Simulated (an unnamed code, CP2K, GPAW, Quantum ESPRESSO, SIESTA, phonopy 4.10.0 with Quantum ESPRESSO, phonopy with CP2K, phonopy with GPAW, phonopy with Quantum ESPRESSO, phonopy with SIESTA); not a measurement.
## Cs3HS (Pm-3m): frozen phonons in the unit cell

Wanted: relaxed cell and Γ modes of Cs3HS (Pm-3m), from more than one program.

Method: DFT PBEsol, plane waves, GBRV ultrasoft pseudopotentials (first level), in Quantum ESPRESSO 7.5.

The structure was built from a prototype and need not be the compound's stable phase.

**1. The structure**

Symmetry: Pm-3m, No. 221, cubic system. Conventional cell: a = 6.669 Å, b = 6.669 Å, c = 6.669 Å, α = 90.00°, β = 90.00°, γ = 90.00°. H has 12 Cs at 4.72 Å nearest. Nearest to S lie 6 Cs at 3.33 Å. Nearest to Cs lie 2 S at 3.33 Å. Farther neighbours and most contacts between anions are not listed.

**2. A probe with smearing**

A cheap run with smearing and empty bands tells whether the crystal has a gap, which sets the smearing width and the k meshes later on.

This step: DFT PBEsol, scalar-relativistic, plane waves, PAW; PAW set soft_1 (unnamed code).

Contents of input.yaml:

```yaml
crystal:
  lattice:
    - [6.669, 0.0, 0.0]
    - [0.0, 6.669, 0.0]
    - [0.0, 0.0, 6.669]
  atoms:
    - { symbol: H, position: [0.0, 0.0, 0.0] }
    - { symbol: S, position: [0.5, 0.5, 0.5] }
    - { symbol: Cs, position: [0.5, 0.5, 0.0] }
    - { symbol: Cs, position: [0.5, 0.0, 0.5] }
    - { symbol: Cs, position: [0.0, 0.5, 0.5] }
kpoints:
  mp_grid: { grid: [4, 4, 4] }
hamiltonian:
  xc: pbesol
  pseudopotentials: { kind: paw, paw: { folder: soft_1 }, xc_functional: pbe }
scf:
  occupations: { method: gaussian, width: 0.1 }
output:
  forces: true
  stress: true
  eigenvalues: true
```

Launch:

```
$ dft run input.yaml --threads 4 --pin off --max-ram 9216MiB --backend cpu --events-out ev --progress --plain --runs-dir out
```

Numbers of over 12 decimals in the logs are rounded to 6 here.

Output:

```text
Engine: dft, aarch64-unknown-linux-gnu
Pseudopotentials: kind: paw
Pseudopotential: H, paw, valence charge 1, recommended cutoff 420 eV (normal), soft_1/H.paw
Pseudopotential: S, paw, valence charge 6, recommended cutoff 420 eV (normal), soft_1/S.paw
Pseudopotential: Cs, paw, valence charge 9, recommended cutoff 420 eV (normal), soft_1/Cs.paw
Functional definition: PBEsol
  exchange = pbesol_x
  correlation = pbesol_c
Crystal: 5 atoms, lattice volume = 296.608 Å³
Basis set: ecut = 420 eV, 5743 PW (Γ), exchange–correlation on 90×90×90 points (8 copies of the dense FFT grid, shifted against one another)
Bands: 22, of which v1, the nominal top of the filled ones, is band 17 counted from 1 (16 counted from 0)
Symmetry: 48 space group operations
Space group: Pm-3m (ITA 221), of the structure as read, at distance tolerance 6.7e-5 Å
k-points: 10 of 64
Non-local potential: H, projectors of the file, l = 0: 2, l = 1: 1
[...]
--- Forces (eV/Å), atoms counted from 1 ---
  atom   1  H     -0.00000000     0.00000000     0.00000000
  atom   2  S      0.00000000     0.00000000     0.00000000
  atom   3  Cs     0.00000000    -0.00000000     0.00000000
  atom   4  Cs     0.00000000    -0.00000000     0.00000000
  atom   5  Cs     0.00000000    -0.00000000    -0.00000000
  max |Σ_I F_I| component: 4.02e-29 eV/Å
--- Stress (GPa, compression-positive) ---
       -0.443027       0.000000       0.000000
        0.000000      -0.443027       0.000000
        0.000000       0.000000      -0.443027
  P = ⅓ Tr σ = -0.4430 GPa (-4.430 kbar)
--- Band table (eV; the first three rows and the last of 10) ---
  k-point 0: bands = [... 13 lower, 1.1537, 1.6981, 1.6981, 1.6981, 3.9169, 4.4240, 4.4240, 4.7606, ... 1 higher]
  k-point 1: bands = [... 13 lower, 1.1295, 1.3663, 1.6527, 1.6527, 3.7338, 4.5060, 4.7476, 4.8585, ... 1 higher]
  k-point 2: bands = [... 13 lower, 0.7665, 1.4589, 1.6108, 1.6108, 3.4413, 4.8472, 4.9835, 5.0614, ... 1 higher]
  k-point 9: bands = [... 13 lower, 0.5939, 0.5939, 0.5939, 1.4630, 5.1567, 5.1567, 5.1567, 5.2673, ... 1 higher]
[key lines of the parts left out:]
SCF converged after 9 iterations
Free energy (F): -17660.565935 eV
Fermi energy:    2.569685 eV
```

Run time: 1.6 s. Hardware: 4 threads of Arm Neoverse V1, shared host; peak memory 0.57 GiB.

Numbers from this step:

```yaml
pressure: -0.4430 GPa
gap_on_the_k_mesh: 1.743 eV
volume_per_atom: 59.32 Å³
```

A gap of 1.7 eV opens on this mesh, so the crystal is taken as an insulator; the start stands at -0.44 GPa.

**3. Relaxing the cell, Quantum ESPRESSO PBEsol**

A level has its own equilibrium cell, which is sought here; levels that aren't relaxed below take the first one's cell. Plane waves with GBRV ultrasoft potentials: the basis doesn't move with the atoms and converges with the cutoff.

This step: DFT PBEsol, plane waves, GBRV ultrasoft pseudopotentials (Quantum ESPRESSO 7.5).

Contents of relax.py:

```python
import os
import numpy as np
from ase.io import read, write
from ase.calculators.espresso import Espresso, EspressoProfile
from ase.constraints import FixSymmetry
from ase.optimize import BFGS
from ase.filters import FrechetCellFilter

def calculator(label):
    return Espresso(profile=EspressoProfile(command='mpirun -n 4 pw.x -nk 4', pseudo_dir=os.path.abspath('pseudo')), directory=label,
                    pseudopotentials={'H': 'H.upf', 'S': 'S.upf', 'Cs': 'Cs.upf'}, kpts=(4, 4, 4),
                    input_data=dict(ecutwfc=54.0, ecutrho=324.0, occupations='smearing', smearing='gaussian', degauss=0.002, conv_thr=1e-10,
                                    mixing_beta=0.7, electron_maxstep=200, tprnfor=True, tstress=True, disk_io='none'))

atoms = read('POSCAR')
atoms.set_constraint(FixSymmetry(atoms, symprec=1e-3))
atoms.calc = calculator('relax')
opt = BFGS(FrechetCellFilter(atoms), trajectory='relax.traj')
if not opt.run(fmax=0.002, steps=80):
    raise RuntimeError('relaxation not converged')
print('cell', atoms.cell.cellpar().round(4), 'volume per atom', round(atoms.get_volume() / len(atoms), 4))
```

Contents of POSCAR:

```
H  S  Cs
 1.0000000000000000
     6.6689999999999996    0.0000000000000000    0.0000000000000000
     0.0000000000000000    6.6689999999999996    0.0000000000000000
     0.0000000000000000    0.0000000000000000    6.6689999999999996
 H   S   Cs 
   1   1   3
Direct
  0.0000000000000000  0.0000000000000000  0.0000000000000000
  0.5000000000000000  0.5000000000000000  0.5000000000000000
  0.5000000000000000  0.5000000000000000  0.0000000000000000
  0.5000000000000000  0.0000000000000000  0.5000000000000000
  0.0000000000000000  0.5000000000000000  0.5000000000000000
```

Launch:

```
$ python relax.py
```

Output:

```text
[clock times left out]
Step          Energy          fmax
BFGS:    0    -2911.748409        0.173149
BFGS:    1    -2911.749674        0.168813
BFGS:    2    -2911.772727        0.012884
BFGS:    3    -2911.772857        0.000876
cell [ 6.5475  6.5475  6.5475 90.     90.     90.    ] volume per atom 56.1373
```

The steps of the relaxation:

```tsv
step	energy less that of the first step (eV)	volume (Å³)
1	0.0000	296.61
2	-0.0013	296.17
3	-0.0243	279.54
4	-0.0244	280.69
```

```tsv
conventional cell, symmetrised	before	after	change
a (Å)	6.669	6.547	-1.8 %
b (Å)	6.669	6.547	-1.8 %
c (Å)	6.669	6.547	-1.8 %
volume (Å³/atom)	59.32	56.14	-5.4 %
```

The relaxed structure:

```xyz
5
Lattice="6.5475 0.0000 0.0000 0.0000 6.5475 0.0000 0.0000 0.0000 6.5475" Properties=species:S:1:pos:R:3 pbc="T T T"
H     0.0000    0.0000    0.0000
S     3.2737    3.2737    3.2737
Cs    3.2737    3.2737    0.0000
Cs    3.2737    0.0000    3.2737
Cs    0.0000    3.2737    3.2737
```

Worked out from the results:

```yaml
volume_per_atom: 56.14 Å³
```

The cutoff is raised for this step, since the stress converges more slowly than the forces and a low one would shrink the cell.

**4. Displaced cells, Quantum ESPRESSO PBEsol (own cell)**

At the zone centre all cells move alike, so single atoms of the unit cell are moved, by 0.02 Å along the few directions that symmetry leaves unlike.

Contents of forces.py:

```python
import os
import numpy as np
from ase.io import read, write
from ase.calculators.espresso import Espresso, EspressoProfile
from glob import glob

def calculator(label):
    return Espresso(profile=EspressoProfile(command='mpirun -n 4 pw.x -nk 4', pseudo_dir=os.path.abspath('pseudo')), directory=label,
                    pseudopotentials={'H': 'H.upf', 'S': 'S.upf', 'Cs': 'Cs.upf'}, kpts=(4, 4, 4),
                    input_data=dict(ecutwfc=40.0, ecutrho=240.0, occupations='smearing', smearing='gaussian', degauss=0.002, conv_thr=1e-10,
                                    mixing_beta=0.7, electron_maxstep=200, tprnfor=True, tstress=False, disk_io='none'))

forces = []
for name in sorted(glob('POSCAR-*')):
    atoms = read(name, format='vasp')
    atoms.calc = calculator(name.replace('POSCAR', 'disp'))
    forces.append(atoms.get_forces())
    print(name, 'energy', round(atoms.get_potential_energy(), 6), 'eV  largest force', round(float(abs(forces[-1]).max()), 5), 'eV/A', flush=True)
np.save('forces.npy', np.array(forces))
```

Contents of POSCAR:

```
H  S  Cs
 1.0000000000000000
     6.5474735000000024    0.0000000000000000    0.0000000000000000
     0.0000000000000000    6.5474735000000024    0.0000000000000000
     0.0000000000000000    0.0000000000000000    6.5474735000000024
 H   S   Cs 
   1   1   3
Direct
  0.0000000000000000  0.0000000000000000  0.0000000000000000
  0.5000000000000000  0.5000000000000000  0.5000000000000000
  0.5000000000000000  0.5000000000000000  0.0000000000000000
  0.5000000000000000  0.0000000000000000  0.5000000000000000
  0.0000000000000000  0.5000000000000000  0.5000000000000000
```

Contents of displace.py:

```python
import phonopy
from phonopy.interface.calculator import read_crystal_structure, write_supercells_with_displacements

cell, info = read_crystal_structure('POSCAR', interface_mode='vasp')
ph = phonopy.Phonopy(cell, supercell_matrix=[1, 1, 1], primitive_matrix='P')
ph.generate_displacements(distance=0.02)
write_supercells_with_displacements('vasp', ph.supercell, ph.supercells_with_displacements)
ph.save('phonopy_disp.yaml')
print(len(ph.supercells_with_displacements), 'displaced supercells of', len(ph.supercell), 'atoms')
```

Launch:

```
$ python displace.py
$ python forces.py
```

Output:

```text
POSCAR-001 energy -2911.770484 eV  largest force 0.00485 eV/A
POSCAR-002 energy -2911.770054 eV  largest force 0.0418 eV/A
POSCAR-003 energy -2911.770169 eV  largest force 0.04171 eV/A
```

The largest force components lie between 0.0049 and 0.042 eV/Å; forces this small want a tight SCF. The forces are taken at 40 Ry, well under the cutoff of the relaxation, so they carry a larger basis error.

**5. Force constants by phonopy, Quantum ESPRESSO PBEsol (own cell)**

Forces over shifts give the constants, symmetry fills in the rest, and the drift of the forces is removed so that the acoustic modes vanish at Γ.

Contents of phonons.py:

```python
import numpy as np
import phonopy

ph = phonopy.load('phonopy_disp.yaml', produce_fc=False, is_nac=False)
f = np.load('forces.npy')
ph.forces = f - f.mean(axis=1, keepdims=True)
ph.produce_force_constants()
ph.symmetrize_force_constants()
ph.run_qpoints([[0, 0, 0]])
print('THz', np.round(ph.qpoints.frequencies[0], 3))
ph.set_irreps([0, 0, 0], degeneracy_tolerance=0.05)
ph.show_irreps()
```

Launch:

```
$ python phonons.py
```

Output:

```text
THz [-6.531 -6.531 -6.531 -0.669 -0.669 -0.669  0.     0.     0.     1.763
  1.763  1.763  4.439  4.439  4.439]

-------------------------------
  Irreducible representations
-------------------------------
q-point: [0. 0. 0.]
Point group: m-3m
Point group at q-point: m-3m

Original rotation matrices:

     1         2         3         4         5         6
 --------  --------  --------  --------  --------  --------
  1  0  0  -1  0  0   0 -1  0   0  1  0  -1  0  0   1  0  0
  0  1  0   0 -1  0   1  0  0  -1  0  0   0 -1  0   0  1  0
  0  0  1   0  0 -1   0  0  1   0  0 -1   0  0  1   0  0 -1

     7         8         9        10        11        12
 --------  --------  --------  --------  --------  --------
  0  1  0   0 -1  0   1  0  0  -1  0  0   0 -1  0   0  1  0
 -1  0  0   1  0  0   0 -1  0   0  1  0  -1  0  0   1  0  0
  0  0  1   0  0 -1   0  0 -1   0  0  1   0  0 -1   0  0  1

    13        14        15        16        17        18
 --------  --------  --------  --------  --------  --------
 -1  0  0   1  0  0   0  1  0   0 -1  0   0  0  1   0  0 -1
  0  1  0   0 -1  0   1  0  0  -1  0  0   1  0  0  -1  0  0
  0  0 -1   0  0  1   0  0 -1   0  0  1   0  1  0   0 -1  0

    19        20        21        22        23        24
 --------  --------  --------  --------  --------  --------
  0  0  1   0  0 -1   0  0  1   0  0 -1   0  0  1   0  0 -1
  0 -1  0   0  1  0  -1  0  0   1  0  0   0  1  0   0 -1  0
  1  0  0  -1  0  0   0 -1  0   0  1  0  -1  0  0   1  0  0

    25        26        27        28        29        30
 --------  --------  --------  --------  --------  --------
  0  0 -1   0  0  1   0  0 -1   0  0  1   0  0 -1   0  0  1
  1  0  0  -1  0  0   0 -1  0   0  1  0  -1  0  0   1  0  0
  0 -1  0   0  1  0  -1  0  0   1  0  0   0  1  0   0 -1  0

    31        32        33        34        35        36
 --------  --------  --------  --------  --------  --------
  0  0 -1   0  0  1   0  1  0   0 -1  0   1  0  0  -1  0  0
[...]
37        38        39        40        41        42
 --------  --------  --------  --------  --------  --------
[...]
43        44        45        46        47        48
 --------  --------  --------  --------  --------  --------
[...]
Transformation matrix:

 1.000  0.000  0.000
 0.000  1.000  0.000
 0.000  0.000  1.000

Rotation matrices after transformation matrix:

     E         i        C4        S4       C4^2       sgh
 --------  --------  --------  --------  --------  --------
[...]
C4        S4       C4^2       sgh       C2        sgd
 --------  --------  --------  --------  --------  --------
[...]
C4^2       sgh       C2        sgd       C3        S6
 --------  --------  --------  --------  --------  --------
[...]
C2        sgd       C3        S6        C4        S4
 --------  --------  --------  --------  --------  --------
[...]
C3        S6        C2        sgd       C3        S6
 --------  --------  --------  --------  --------  --------
[...]
C4        S4        C3        S6        C4        S4
 --------  --------  --------  --------  --------  --------
[...]
0  1  0   0 -1  0   0  0  1   0  0 -1   0  0  1   0  0 -1
  1  0  0  -1  0  0   1  0  0  -1  0  0   0 -1  0   0  1  0

    C3        S6        C2        sgd       C3        S6
 --------  --------  --------  --------  --------  --------
  0 -1  0   0  1  0  -1  0  0   1  0  0   0 -1  0   0  1  0
  0  0  1   0  0 -1   0  0  1   0  0 -1   0  0 -1   0  0  1
 -1  0  0   1  0  0   0  1  0   0 -1  0   1  0  0  -1  0  0

    C2        sgd       C3        S6        C4        S4
 --------  --------  --------  --------  --------  --------
 -1  0  0   1  0  0   0  1  0   0 -1  0   1  0  0  -1  0  0
  0  0 -1   0  0  1   0  0 -1   0  0  1   0  0 -1   0  0  1
  0 -1  0   0  1  0  -1  0  0   1  0  0   0  1  0   0 -1  0

Character table:

  1 (  -6.531): T1u
    ( 3,   0.0) ( 3, 180.0) ( 1,   0.0) ( 1, 180.0) ( 1, 180.0) ( 1,   0.0)
    ( 1,   0.0) ( 1, 180.0) ( 1, 180.0) ( 1,   0.0) ( 1, 180.0) ( 1,   0.0)
    ( 1, 180.0) ( 1,   0.0) ( 1, 180.0) ( 1,   0.0) ( 0,   0.0) ( 0,   0.0)
    ( 1, 180.0) ( 1,   0.0) ( 0,   0.0) ( 0,   0.0) ( 1,   0.0) ( 1, 180.0)
    ( 0,   0.0) ( 0,   0.0) ( 1, 180.0) ( 1,   0.0) ( 0,   0.0) ( 0,   0.0)
    ( 1,   0.0) ( 1, 180.0) ( 0,   0.0) ( 0,   0.0) ( 1,   0.0) ( 1, 180.0)
    ( 0,   0.0) ( 0,   0.0) ( 1, 180.0) ( 1,   0.0) ( 0,   0.0) ( 0,   0.0)
    ( 1, 180.0) ( 1,   0.0) ( 0,   0.0) ( 0,   0.0) ( 1,   0.0) ( 1, 180.0)

  4 (  -0.669): T2u
    ( 3,   0.0) ( 3, 180.0) ( 1, 180.0) ( 1,   0.0) ( 1, 180.0) ( 1,   0.0)
    ( 1, 180.0) ( 1,   0.0) ( 1, 180.0) ( 1,   0.0) ( 1,   0.0) ( 1, 180.0)
    ( 1, 180.0) ( 1,   0.0) ( 1,   0.0) ( 1, 180.0) ( 0,   0.0) ( 0,   0.0)
    ( 1,   0.0) ( 1, 180.0) ( 0,   0.0) ( 0,   0.0) ( 1, 180.0) ( 1,   0.0)
    ( 0,   0.0) ( 0,   0.0) ( 1,   0.0) ( 1, 180.0) ( 0,   0.0) ( 0,   0.0)
    ( 1, 180.0) ( 1,   0.0) ( 0,   0.0) ( 0,   0.0) ( 1, 180.0) ( 1,   0.0)
    ( 0,   0.0) ( 0,   0.0) ( 1,   0.0) ( 1, 180.0) ( 0,   0.0) ( 0,   0.0)
    ( 1,   0.0) ( 1, 180.0) ( 0,   0.0) ( 0,   0.0) ( 1, 180.0) ( 1,   0.0)

  7 (  -0.000): T1u
[...]
10 (   1.763): T1u
[...]
13 (   4.439): T1u
    ( 3,   0.0) ( 3, 180.0) ( 1,   0.0) ( 1, 180.0) ( 1, 180.0) ( 1,   0.0)
    ( 1,   0.0) ( 1, 180.0) ( 1, 180.0) ( 1,   0.0) ( 1, 180.0) ( 1,   0.0)
    ( 1, 180.0) ( 1,   0.0) ( 1, 180.0) ( 1,   0.0) ( 0,   0.0) ( 0,   0.0)
    ( 1, 180.0) ( 1,   0.0) ( 0,   0.0) ( 0,   0.0) ( 1,   0.0) ( 1, 180.0)
    ( 0,   0.0) ( 0,   0.0) ( 1, 180.0) ( 1,   0.0) ( 0,   0.0) ( 0,   0.0)
    ( 1,   0.0) ( 1, 180.0) ( 0,   0.0) ( 0,   0.0) ( 1,   0.0) ( 1, 180.0)
    ( 0,   0.0) ( 0,   0.0) ( 1, 180.0) ( 1,   0.0) ( 0,   0.0) ( 0,   0.0)
    ( 1, 180.0) ( 1,   0.0) ( 0,   0.0) ( 0,   0.0) ( 1,   0.0) ( 1, 180.0)
```

Numbers from this step:

| Item | Value |
| --- | --- |
| highest optical zone-centre mode (no LO-TO term) | 148.1 cm⁻¹ |
| lowest optical zone-centre mode | -217.8 cm⁻¹ |

No LO-TO term; unit eigenvectors of the mass-weighted matrix. The modes at Γ (shares of kinetic energy by element, %) (negative means imaginary):

```tsv
mode	frequency (cm⁻¹)	symmetry	H %	S %	Cs %
1	-217.8	T1u	95	2	4
2	-217.8	T1u	95	2	4
3	-217.8	T1u	95	2	4
4	-22.3	T2u	0	0	100
5	-22.3	T2u	0	0	100
6	-22.3	T2u	0	0	100
7	0.0	T1u	0	7	92
8	0.0	T1u	0	7	92
9	0.0	T1u	0	7	92
10	58.8	T1u	4	13	82
11	58.8	T1u	4	13	82
12	58.8	T1u	4	13	82
13	148.1	T1u	1	78	22
14	148.1	T1u	1	78	22
15	148.1	T1u	1	78	22
```

Displacements in mode 1 (-217.8 cm⁻¹), the largest set to 1:
```
H1   0.00 -0.03  1.00
S2   0.00  0.00  0.02
Cs3  0.00  0.00  0.01
Cs4  0.00  0.00 -0.01
Cs5  0.00  0.00 -0.01
```

Displacements in mode 4 (-22.3 cm⁻¹), the largest set to 1:
```
H1   0.00  0.00  0.00
S2   0.00  0.00  0.00
Cs3  0.00 -0.01  0.00
Cs4  0.00  0.00  1.00
Cs5  0.00  0.01 -1.00
```

The lowest optical mode at Γ is imaginary, 218i cm⁻¹.

**6. Relaxing the cell, GPAW LDA**

A level has its own equilibrium cell, which is sought here; levels that aren't relaxed below take the first one's cell. Plane waves don't move with the atoms and converge with the cutoff; the PAW setups add fixed atomic parts.

This step: DFT LDA, scalar-relativistic, plane waves, GPAW PAW setups (GPAW 26.7.0).

Contents of relax.py:

```python
import os
import numpy as np
from ase.io import read, write
from gpaw import GPAW, PW, FermiDirac
from ase.constraints import FixSymmetry
from ase.optimize import BFGS
from ase.filters import FrechetCellFilter

def calculator(label):
    return GPAW(mode=PW(850), xc='LDA', kpts={'size': (4, 4, 4), 'gamma': True}, occupations=FermiDirac(0.01),
                convergence={'forces': 1e-4, 'density': 1e-7}, maxiter=200, txt=label + '.txt')

atoms = read('POSCAR')
atoms.set_constraint(FixSymmetry(atoms, symprec=1e-3))
atoms.calc = calculator('relax')
opt = BFGS(FrechetCellFilter(atoms), trajectory='relax.traj')
if not opt.run(fmax=0.002, steps=80):
    raise RuntimeError('relaxation not converged')
print('cell', atoms.cell.cellpar().round(4), 'volume per atom', round(atoms.get_volume() / len(atoms), 4))
```

POSCAR is that of step 4.

Launch:

```
$ mpirun -n 4 gpaw python relax.py
```

Output:

```text
[clock times left out]
Step          Energy          fmax
BFGS:    0      -13.314101        0.141322
BFGS:    1      -13.314918        0.137301
BFGS:    2      -13.327820        0.007772
BFGS:    3      -13.327918        0.000380
cell [ 6.46  6.46  6.46 90.   90.   90.  ] volume per atom 53.9167
cell [ 6.46  6.46  6.46 90.   90.   90.  ] volume per atom 53.9167
cell [ 6.46  6.46  6.46 90.   90.   90.  ] volume per atom 53.9167
cell [ 6.46  6.46  6.46 90.   90.   90.  ] volume per atom 53.9167
```

Relaxation path:

```tsv
step	energy less that of the first step (eV)	volume (Å³)
1	0.0000	280.69
2	-0.0008	280.35
3	-0.0137	268.99
4	-0.0138	269.58
```

```tsv
conventional cell, symmetrised	before	after	change
a (Å)	6.547	6.460	-1.3 %
b (Å)	6.547	6.460	-1.3 %
c (Å)	6.547	6.460	-1.3 %
volume (Å³/atom)	56.14	53.92	-4.0 %
```

Final coordinates:

```
CELL_PARAMETERS angstrom
6.45998 0.00000 0.00000
0.00000 6.45998 0.00000
0.00000 0.00000 6.45998
ATOMIC_POSITIONS crystal
H 0.00000 0.00000 0.00000
S 0.50000 0.50000 0.50000
Cs 0.50000 0.50000 0.00000
Cs 0.50000 0.00000 0.50000
Cs 0.00000 0.50000 0.50000
```

Numbers from this step:

- volume per atom: 53.92 Å³

Its volume is 4.0 % below that of the first level. The cutoff is raised for this step, since the stress converges more slowly than the forces and a low one would shrink the cell.

[end of part 1 of 3]

[Host names and launcher messages were left out of these logs when they were recorded.]

[Logs are printed without paths, hosts, clocks, repeated set-up lines and the standing remarks that a program may print on its own settings, such as how far it seeks lower states.]

[Hosts, paths, dates, database ids (printed as entryN), source tags and the programs' standing remarks are cut or masked in the printed files.]
